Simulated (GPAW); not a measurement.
Consider wurtzite (GaN)1-x(AlN)x, x = 0.25.

```cif
data_structure
_symmetry_space_group_name_H-M 'P 1'
_symmetry_Int_Tables_number 1
_cell_length_a 6.3395
_cell_length_b 5.4902
_cell_length_c 5.1342
_cell_angle_alpha 90.000
_cell_angle_beta 90.000
_cell_angle_gamma 90.000
_cell_volume 178.70
loop_
_atom_site_label
_atom_site_type_symbol
_atom_site_fract_x
_atom_site_fract_y
_atom_site_fract_z
_atom_site_occupancy
Al1 Al 0.99704 0.99805 0.99901 1
N2 N 0.99950 0.31944 0.11756 1
Ga3 Ga 0.99822 0.32951 0.49991 1
N4 N 0.99093 0.99445 0.63286 1
Ga5 Ga 0.24793 0.49958 0.00138 1
N6 N 0.24077 0.83960 0.11675 1
Ga7 Ga 0.24754 0.83622 0.49990 1
N8 N 0.24984 0.49900 0.62026 1
Ga9 Ga 0.50216 0.99670 0.00035 1
N10 N 0.50155 0.33394 0.12037 1
Ga11 Ga 0.50353 0.33339 0.50180 1
N12 N 0.50881 0.99317 0.61739 1
Ga13 Ga 0.75324 0.50334 0.00043 1
N14 N 0.75883 0.83826 0.13349 1
Al15 Al 0.75247 0.83451 0.49950 1
N16 N 0.75211 0.51310 0.61841 1
```

Absorber: atom 2, with 1 Al at 1.87 Å, 2 Ga at 1.95 Å and 1 Ga at 1.96 Å (distorted tetrahedral). Method: GPAW, revPBE, excited-electron core hole (neutral cell), 16-atom cell with 5.1 Å between holes, 4×4×5 k points, dipole transitions, Gaussian full width 0.9 eV up to 4 eV, rising linearly to 3.5 eV at 25 eV.

**Question.** Predict the near-edge structure at the N K edge.

Main maxima up to 24 eV above the zero (height): 3.4 eV (2.16), 5.1 eV (2.37) and 22.0 eV (1.05). A K edge sees empty p states on the absorber. The total-energy difference is 406.98 eV. One term is added: -7.82 eV, since the hole is spin-paired here and a spin-polarised one costs that much less in the free atom (computed apart). The photon energy is then 399.16 eV. The functional leaves an error of a few eV in such absolute values.

The N K spectrum (energy from the bottom of the conduction band, which holds the excited electron; intensity scaled to a mean of 1 over the first 20 eV):

```csv
E (eV),isotropic,ε ∥ x,ε ∥ y,ε ∥ z
-2.00,0.00,0.00,0.00,0.00
-1.25,0.00,0.00,0.00,0.00
-0.50,0.00,0.00,0.00,0.00
0.25,0.01,0.02,0.02,0.01
1.00,0.11,0.14,0.15,0.05
1.75,0.39,0.48,0.44,0.25
2.50,1.28,1.32,1.05,1.46
3.25,2.13,2.17,1.40,2.82
4.00,2.08,2.45,1.23,2.57
4.75,2.24,3.20,1.37,2.17
5.50,2.23,2.70,2.02,1.98
6.25,1.82,1.47,2.04,1.96
7.00,1.69,1.24,1.97,1.85
7.75,1.63,1.20,1.94,1.76
8.50,1.33,1.10,1.66,1.23
9.25,0.99,1.09,1.13,0.74
10.00,0.80,1.05,0.89,0.47
10.75,0.79,0.96,0.96,0.44
11.50,0.79,0.89,0.92,0.57
12.25,0.71,0.73,0.70,0.70
13.00,0.57,0.52,0.47,0.72
13.75,0.44,0.36,0.33,0.62
14.50,0.39,0.31,0.33,0.53
15.25,0.42,0.34,0.41,0.50
16.00,0.47,0.40,0.48,0.53
16.75,0.51,0.45,0.51,0.57
17.50,0.57,0.52,0.53,0.66
18.25,0.68,0.66,0.62,0.75
19.00,0.79,0.81,0.74,0.81
19.75,0.87,0.92,0.88,0.83
20.50,0.95,0.97,1.03,0.84
21.25,1.02,1.00,1.17,0.88
22.00,1.05,0.98,1.25,0.93
22.75,1.01,0.89,1.21,0.94
23.50,0.91,0.75,1.08,0.89
24.25,0.79,0.63,0.93,0.81
```

The holes are only 5.1 Å apart, so the shape is probably not converged with cell size; no larger cell was run here. The mesh is coarse (0.29 Å⁻¹ between points), so small maxima may be mesh ripples.

Wall times of the underlying runs (GPAW, revPBE, AlGa3N4, 16 atoms, cutoff 500 eV), all on 4 MPI ranks of Arm Neoverse V2, shared host:

| run | k-mesh | spectrum's k-mesh | empty bands | core hole | wall time |
| --- | --- | --- | --- | --- | --- |
| SCF | 4×4×4 | – | – | – | 38 s |
| core-level spectrum | 3×3×3 | 4×4×5 | 93 | XCH | 1.9 min |

[Banner, clock and machine lines of the logs are left out without a mark of their own.]

[Logs are printed without paths, hosts, clocks, repeated set-up lines and the standing remarks that a program may print on its own settings, such as how far it seeks lower states.]

[Hosts, paths, dates, database ids (printed as entryN), source tags and the programs' standing remarks are cut or masked in the printed files.]

[Lists of maxima count a maximum above −3 eV only where it reaches 4 % of the highest in the window and stands out from its surroundings by 2 % of it (1.5 % where it reaches 55 %); shoulders and weaker maxima are passed over, and of the rest the first, up to two pre-edge ones and the few strongest are named.]
